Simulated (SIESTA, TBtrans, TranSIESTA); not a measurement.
# Transport through Ge chain with one H atom in line, part 3 of 4

Wanted: T(E) and the current-voltage curve of Ge chain with one H atom in line. The current runs along the third cell vector; the first and last atoms are layers of the leads.

SIESTA 5.4.2, TranSIESTA 5.4.2 and TBtrans 5.4.2; PBEsol, numerical atomic orbitals (DZP), PseudoDojo norm-conserving files converted to PSML; Green functions with half-infinite leads (the session's first sound run).

So far, transmission at the Fermi level: step 4 (T(E) at 0 V) 2.83. Also open channels of the lead: step 4 3.00.

### Step 6. Transmission and current under bias, bias -0.3 V

This step: PBEsol, numerical atomic orbitals (DZP), PseudoDojo norm-conserving files converted to PSML; open system by non-equilibrium Green functions (TBtrans 5.4.2).

The transmission is formed anew from the Hamiltonian under bias, and the current is its integral weighted by the difference of the leads' Fermi functions.

The input, TBT.fdf:

```
TS.Voltage -0.3 eV
%block TBT.k
  1 0 0 0.0
  0 1 0 0.0
  0 0 1 0.0
%endblock TBT.k
%block TBT.Contour.line
  from -2.0125 eV to 2.0125 eV
  delta 0.025 eV
  method mid-rule
%endblock TBT.Contour.line
TBT.T.Bulk true
TBT.DOS.Gf true
TBT.T.Eig 3
TBT.Elecs.Eta 0.0001 eV
TBT.DOS.A true
TBT.Current.Orb true
%include DEV.fdf
```

On the command line:

```bash
$ OMP_NUM_THREADS=1 mpirun -n 2 tbtrans TBT.fdf > main.tbt-0.3.out
```

What it wrote:

```text
[set-up: chosen lines alone; mixer, timer, moment and ruler lines and repeats of a warning are left out throughout]
                           *  WELCOME TO TBtrans  *
reinit: Reading from file TBT.fdf
reinit: System Label: DEV
tbt: Number of transport k-points = 1
tbt: Electronic temperature (reference)             =  300.0000 K
tbt: Voltage                                        =   -0.3000 Volts
tbt:           >> Electrodes <<
tbt: >> Left
tbt:   Chemical shift                               =   -0.150000 eV
tbt:   Electronic temperature                       =  300.000000 K
tbt:   Electrode self-energy imaginary Eta          =  0.1000E-03 eV
tbt: >> Right
tbt:   Chemical shift                               =    0.150000 eV
tbt:   Electronic temperature                       =  300.000000 K
tbt:   Electrode self-energy imaginary Eta          =  0.1000E-03 eV
ts:              >> TBtrans contour <<
 Left principal cell is perfect!
 Right principal cell is perfect!
Region (5): [A]-device
  [ 5 -- 9 ]
  [ 1 -- 4 ]
  [ 5 -- 8 ]
  [ 10 -- 13 ]
  [ 6 -- 9 ]
Region (2): [TRI] device region
tbt: [memory] sum of electrode and sparse: 1.138 MB
tbt: Estimated file size of DEV.TBT.nc: 3.411 MB
[...]
Currents (ensure entire Fermi function window):
Left -> Right, V [V] / I [A]: -.300000     V / -.327769E-04 A
Left -> Right, V [V] / P [W]: -.300000     V / -.490385E-05 W
```

Run time: 4.4 s. Hardware: 2 MPI ranks of Arm Neoverse V1, shared host; peak memory 0.18 GiB.

This step gave:

* transmission at the Fermi level: 2.821
* current: -6.56e-5 A, both spins

One spin; bias -0.3 V. The transmission by energy, zero at the mean Fermi level:

| energy (eV) | transmission |
| --- | --- |
| -2.000 | 1.000 |
| -1.800 | 0.999 |
| -1.600 | 0.998 |
| -1.400 | 0.997 |
| -1.200 | 0.995 |
| -1.000 | 2.07 |
| -0.800 | 2.81 |
| -0.600 | 2.83 |
| -0.400 | 2.85 |
| -0.375 | 2.85 |
| -0.200 | 2.84 |
| 0.000 | 2.82 |
| 0.200 | 2.80 |
| 0.400 | 2.77 |
| 0.600 | 2.74 |
| 0.800 | 2.72 |
| 1.000 | 2.70 |
| 1.200 | 2.68 |
| 1.400 | 2.65 |
| 1.600 | 2.63 |
| 1.800 | 2.61 |
| 2.000 | 2.59 |

The current is -65.6 μA for both spins, so I/V is 2.82 G0. TBtrans prints one spin, half of that. By hand: Landauer's sum over the window from -0.15 to 0.15 eV: T at five even points is 2.84, 2.83, 2.82, 2.81, 2.80, Simpson's rule gives a mean of 2.82, and I ≈ 77.48 µS × 2.82 × -0.3 V = -65.6 μA, with sharp Fermi edges.

### Step 7. Self-consistent junction under bias, bias -0.6 V

This step: PBEsol, numerical atomic orbitals (DZP), PseudoDojo norm-conserving files converted to PSML; open system by non-equilibrium Green functions (TranSIESTA 5.4.2).

The bias moves on to -0.6 V from the last converged density.

The input, DEV.fdf:

```
SystemLabel DEV
NumberOfAtoms 13
NumberOfSpecies 2
%block ChemicalSpeciesLabel
  1 32 Ge
  2 1 H
%endblock ChemicalSpeciesLabel
LatticeConstant 1.0 Ang
%block LatticeVectors
  9.000000 0.000000 0.000000
  0.000000 9.000000 0.000000
  0.000000 0.000000 28.685800
%endblock LatticeVectors
AtomicCoordinatesFormat Ang
%block AtomicCoordinatesAndAtomicSpecies
  4.500000 4.500000 1.175000 1
  4.500000 4.500000 3.525000 1
  4.500000 4.500000 5.875000 1
  4.500000 4.500000 8.225000 1
  4.500000 4.500000 10.575000 1
  4.500000 4.500000 12.925000 1
  4.500000 4.500000 14.342900 2
  4.500000 4.500000 15.760800 1
  4.500000 4.500000 18.110800 1
  4.500000 4.500000 20.460800 1
  4.500000 4.500000 22.810800 1
  4.500000 4.500000 25.160800 1
  4.500000 4.500000 27.510800 1
%endblock AtomicCoordinatesAndAtomicSpecies
XC.Functional GGA
XC.Authors PBEsol
PAO.BasisSize DZP
PAO.EnergyShift 0.01 Ry
PAO.SplitNorm 0.15
Mesh.Cutoff 250 Ry
ElectronicTemperature 300 K
Spin non-polarized
MaxSCFIterations 120
SCF.MustConverge true
SCF.DM.Tolerance 0.002
SCF.H.Tolerance 0.03 eV
TS.SCF.DM.Tolerance 0.0001
TS.SCF.H.Tolerance 3.675e-04 Ry
SCF.Mixer.Method Pulay
SCF.Mixer.Weight 0.1
SCF.Mixer.History 4
WriteMullikenPop 1
%block kgrid.MonkhorstPack
  1 0 0 0.0
  0 1 0 0.0
  0 0 6 0.0
%endblock kgrid.MonkhorstPack
%block TS.Elecs
  Left
  Right
%endblock TS.Elecs
%block TS.Elec.Left
  HS ELEC.TSHS
  chemical-potential Left
  semi-inf-direction -A3
  electrode-position 1
  bulk true
  Eta 0.0001 eV
  Out-of-core true
  tbt.Out-of-core false
%endblock TS.Elec.Left
%block TS.Elec.Right
  HS ELEC.TSHS
  chemical-potential Right
  semi-inf-direction +A3
  electrode-position end -1
  bulk true
  Eta 0.0001 eV
  Out-of-core true
  tbt.Out-of-core false
%endblock TS.Elec.Right
%block TS.ChemPots
  Left
  Right
%endblock TS.ChemPots
%block TS.ChemPot.Left
  mu V/2
  contour.eq
    begin
      C-Left
      T-Left
    end
%endblock TS.ChemPot.Left
%block TS.Contour.C-Left
  part circle
  from -50.0 eV + V/2 to -10 kT + V/2
  points 25
  method g-legendre
%endblock TS.Contour.C-Left
%block TS.Contour.T-Left
  part tail
  from prev to inf
  points 10
  method g-fermi
%endblock TS.Contour.T-Left
%block TS.ChemPot.Right
  mu -V/2
  contour.eq
    begin
      C-Right
      T-Right
    end
%endblock TS.ChemPot.Right
%block TS.Contour.C-Right
  part circle
  from -50.0 eV - V/2 to -10 kT - V/2
  points 25
  method g-legendre
%endblock TS.Contour.C-Right
%block TS.Contour.T-Right
  part tail
  from prev to inf
  points 10
  method g-fermi
%endblock TS.Contour.T-Right
TS.Elecs.Neglect.Principal true
TS.Contours.Eq.Pole 2.5 eV
%block TS.Contours.nEq
  neq
%endblock TS.Contours.nEq
%block TS.Contour.nEq.neq
  part line
  from -|V|/2 - 5 kT to |V|/2 + 5 kT
  delta 0.02 eV
  method mid-rule
%endblock TS.Contour.nEq.neq
SaveElectrostaticPotential true
DM.UseSaveDM true
SolutionMethod transiesta
TS.Voltage -0.6 eV
TS.SCF.dQ.Converge false
TS.Contours.nEq.Eta 0.005 eV
```

On the command line:

```bash
$ OMP_NUM_THREADS=1 mpirun -n 2 siesta DEV.fdf > main.scf-0.6.out
```

What it wrote:

```text
[...]
initatomlists: Number of atoms, orbitals, and projectors:     13   221   221
siesta: k-grid: Number of k-points = 4
ts: Voltage                                         =   -0.6000 Volts
Attempting to read DM, EDM from TSDE file... Succeeded...
InitMesh: MESH = 90 x 90 x 288 = 2332800
[...]
iscf     Eharris(eV)        E_KS(eV)     FreeEng(eV)     dDmax    Ef(eV) dHmax(eV)
[...]
ts-scf:   11   -33426.796623   -33426.795302   -33426.795302  0.000217 -4.587940  0.007445
ts-q:    56.068    55.009     0.982    55.009     0.930  0.145E-02
[...]
ts-q:    56.069    55.009     0.982    55.009     0.930  0.191E-02
ts-scf:   14   -33426.791177   -33426.792976   -33426.792976  0.000069 -4.587940  0.003321
[...]
SCF Convergence by DM+H criterion
max |DM_out - DM_in|         :     0.0000689030
max |H_out - H_in|      (eV) :     0.0033211371
     Q(TS) - Q(dev)          :     0.0019132200
SCF cycle converged after 14 iterations
Total charge                  [Q]  :    169.00191
Excess charge                [dQ]  :  1.91322E-03
siesta:         Total =  -29102.825666
siesta:         Fermi =      -4.587940
dhscf: Vacuum level (max, mean) =    0.314688   -0.027707 eV
Job completed
```

It took 28 s on 2 MPI ranks; peak memory 0.68 GiB.

Electrostatic, mean over the points within 1.5 Å of the atoms' projections. Potential energy less that at 0 V, bias -0.6 V against z:

| z (Å) | potential energy less that at 0 V, bias -0.6 V (eV) |
| --- | --- |
| 0 | -0.300 |
| 1 | -0.289 |
| 2 | -0.278 |
| 3 | -0.268 |
| 4 | -0.259 |
| 5 | -0.253 |
| 6 | -0.252 |
| 7 | -0.265 |
| 8 | -0.310 |
| 9 | -0.314 |
| 10 | -0.104 |
| 11 | -0.0368 |
| 12 | -0.0794 |
| 13 | -0.106 |
| 14 | -0.0630 |
| 15 | 0.0152 |
| 16 | 0.0723 |
| 17 | 0.0387 |
| 18 | -0.0195 |
| 19 | 0.118 |
| 20 | 0.322 |
| 21 | 0.281 |
| 22 | 0.246 |
| 23 | 0.242 |
| 24 | 0.248 |
| 25 | 0.258 |
| 26 | 0.270 |
| 27 | 0.282 |
| 28 | 0.294 |

The open region is not held to a fixed charge; it ends 0.0019 electron over neutrality, which is small. Over a third of the bias falls in the electrode layers or within 2 Å of them; a longer scattering region was not tried.

### Step 8. Transmission and current under bias, bias -0.6 V

This step: PBEsol, numerical atomic orbitals (DZP), PseudoDojo norm-conserving files converted to PSML; open system by non-equilibrium Green functions (TBtrans 5.4.2).

Changes to TBT.fdf since step 6:

```diff
@@ -1,2 +1,2 @@
-TS.Voltage -0.3 eV
+TS.Voltage -0.6 eV
 %block TBT.k
```

On the command line:

```bash
$ OMP_NUM_THREADS=1 mpirun -n 2 tbtrans TBT.fdf > main.tbt-0.6.out
```

What it wrote:

```text
[set-up: chosen lines alone; mixer, timer, moment and ruler lines and repeats of a warning are left out throughout]
                           *  WELCOME TO TBtrans  *
reinit: Reading from file TBT.fdf
reinit: System Label: DEV
tbt: Number of transport k-points = 1
tbt: Electronic temperature (reference)             =  300.0000 K
tbt: Voltage                                        =   -0.6000 Volts
tbt:           >> Electrodes <<
tbt: >> Left
tbt:   Chemical shift                               =   -0.300000 eV
tbt:   Electronic temperature                       =  300.000000 K
[...]
tbt:   Chemical shift                               =    0.300000 eV
tbt:   Electronic temperature                       =  300.000000 K
tbt:   Electrode self-energy imaginary Eta          =  0.1000E-03 eV
ts:              >> TBtrans contour <<
 Left principal cell is perfect!
 Right principal cell is perfect!
Region (5): [A]-device
  [ 5 -- 9 ]
  [ 1 -- 4 ]
  [ 5 -- 8 ]
  [ 10 -- 13 ]
  [ 6 -- 9 ]
Region (2): [TRI] device region
tbt: [memory] sum of electrode and sparse: 1.138 MB
tbt: Estimated file size of DEV.TBT.nc: 3.411 MB
[...]
Currents (ensure entire Fermi function window):
Left -> Right, V [V] / I [A]: -.600000     V / -.647758E-04 A
Left -> Right, V [V] / P [W]: -.600000     V / -.193432E-04 W
```

It took 4.3 s on 2 MPI ranks; peak memory 0.19 GiB.

One spin; bias -0.6 V. Transmission against energy, zero at the mean Fermi level:

energy (eV), transmission and a bar from the least value:
```
   -2.000       1.00 
   -1.900       1.00 
   -1.800       1.00 
   -1.700       1.00 
   -1.600       1.00 
   -1.500       1.00 
   -1.400       1.00 
   -1.300       1.00 
   -1.200       1.00 
   -1.100       1.00 
   -1.000       0.99 
   -0.900       1.00 
   -0.800       2.78 #############################
   -0.700       2.78 #############################
   -0.600       2.79 ##############################
   -0.500       2.81 ##############################
   -0.400       2.82 ##############################
   -0.350       2.82 ##############################
   -0.300       2.82 ##############################
   -0.200       2.81 ##############################
   -0.100       2.80 ##############################
    0.000       2.79 #############################
    0.100       2.77 #############################
    0.200       2.76 #############################
    0.300       2.75 #############################
    0.400       2.74 #############################
    0.500       2.73 #############################
    0.600       2.72 ############################
    0.700       2.72 ############################
    0.800       2.71 ############################
    0.900       2.70 ############################
    1.000       2.70 ############################
    1.100       2.69 ############################
    1.200       2.68 ############################
    1.300       2.67 ############################
    1.400       2.66 ###########################
    1.500       2.65 ###########################
    1.600       2.64 ###########################
    1.700       2.63 ###########################
    1.800       2.62 ###########################
    1.900       2.61 ###########################
    2.000       2.60 ##########################
```

The current is -130 μA for both spins, so I/V is 2.79 G0. TBtrans prints one spin, half of that.

### Step 9. Self-consistent junction under bias, bias -0.9 V

This step: PBEsol, numerical atomic orbitals (DZP), PseudoDojo norm-conserving files converted to PSML; open system by non-equilibrium Green functions (TranSIESTA 5.4.2).

The bias moves on to -0.9 V from the last converged density.

Changes to DEV.fdf since step 7:

```diff
@@ -134,3 +134,3 @@
 SolutionMethod transiesta
-TS.Voltage -0.6 eV
+TS.Voltage -0.9 eV
 TS.SCF.dQ.Converge false
```

On the command line:

```bash
$ OMP_NUM_THREADS=1 mpirun -n 2 siesta DEV.fdf > main.scf-0.9.out
```

What it wrote:

```text
[...]
initatomlists: Number of atoms, orbitals, and projectors:     13   221   221
siesta: k-grid: Number of k-points = 4
ts: Voltage                                         =   -0.9000 Volts
Attempting to read DM, EDM from TSDE file... Succeeded...
InitMesh: MESH = 90 x 90 x 288 = 2332800
[...]
iscf     Eharris(eV)        E_KS(eV)     FreeEng(eV)     dDmax    Ef(eV) dHmax(eV)
[...]
ts-scf:   12   -33426.642401   -33426.648223   -33426.648223  0.000410 -4.587940  0.007302
ts-q:    56.084    55.009     0.985    55.009     0.904 -0.583E-02
[...]
ts-q:    56.084    55.009     0.985    55.009     0.904 -0.558E-02
ts-scf:   15   -33426.641854   -33426.643964   -33426.643964  0.000081 -4.587940  0.001652
[...]
SCF Convergence by DM+H criterion
max |DM_out - DM_in|         :     0.0000811571
max |H_out - H_in|      (eV) :     0.0016518045
     Q(TS) - Q(dev)          :    -0.0055786386
SCF cycle converged after 15 iterations
Total charge                  [Q]  :    168.99442
Excess charge                [dQ]  : -5.57864E-03
siesta:         Total =  -29102.676654
siesta:         Fermi =      -4.587940
dhscf: Vacuum level (max, mean) =    0.465109   -0.042783 eV
Job completed
```

Elapsed: 30 s, on 2 MPI ranks; peak memory 0.69 GiB.

Electrostatic, mean over the points within 1.5 Å of the atoms' projections. Table of potential energy less that at 0 V, bias -0.9 V by z:

z (Å), potential energy less that at 0 V, bias -0.9 V (eV) and a bar from the least value:
```
        0     -0.450 #
        1     -0.433 #
        2     -0.417 ##
        3     -0.402 ##
        4     -0.390 ###
        5     -0.383 ###
        6     -0.383 ###
        7     -0.401 ##
        8     -0.467 
        9     -0.477 
       10     -0.184 #########
       11     -0.089 ############
       12     -0.154 ##########
       13     -0.197 #########
       14     -0.125 ###########
       15      0.018 ################
       16      0.123 ###################
       17      0.061 #################
       18     -0.056 #############
       19      0.144 ####################
       20      0.471 ##############################
       21      0.415 ############################
       22      0.362 ###########################
       23      0.356 ##########################
       24      0.367 ###########################
       25      0.384 ###########################
       26      0.403 ############################
       27      0.422 ############################
       28      0.441 #############################
```

The open region is not held to a fixed charge; it ends 0.0056 electron under neutrality, which is small. Over a third of the bias falls in the electrode layers or within 2 Å of them; a longer scattering region was not tried.

### Step 10. The series together

The series side by side:

| bias (V) | excess charge of the open region (e) |
| --- | --- |
| -0.9 | -0.00558 |
| -0.6 | 0.00191 |
| -0.3 | 0.00599 |

[end of part 3 of 4]

[Logs are printed without paths, hosts, clocks, repeated set-up lines and the standing remarks that a program may print on its own settings, such as how far it seeks lower states.]

[Hosts, paths, dates, database ids (printed as entryN), source tags and the programs' standing remarks are cut or masked in the printed files.]

[The hand estimate by Mott's formula is printed only where it lies within 25 % of the full integral.]
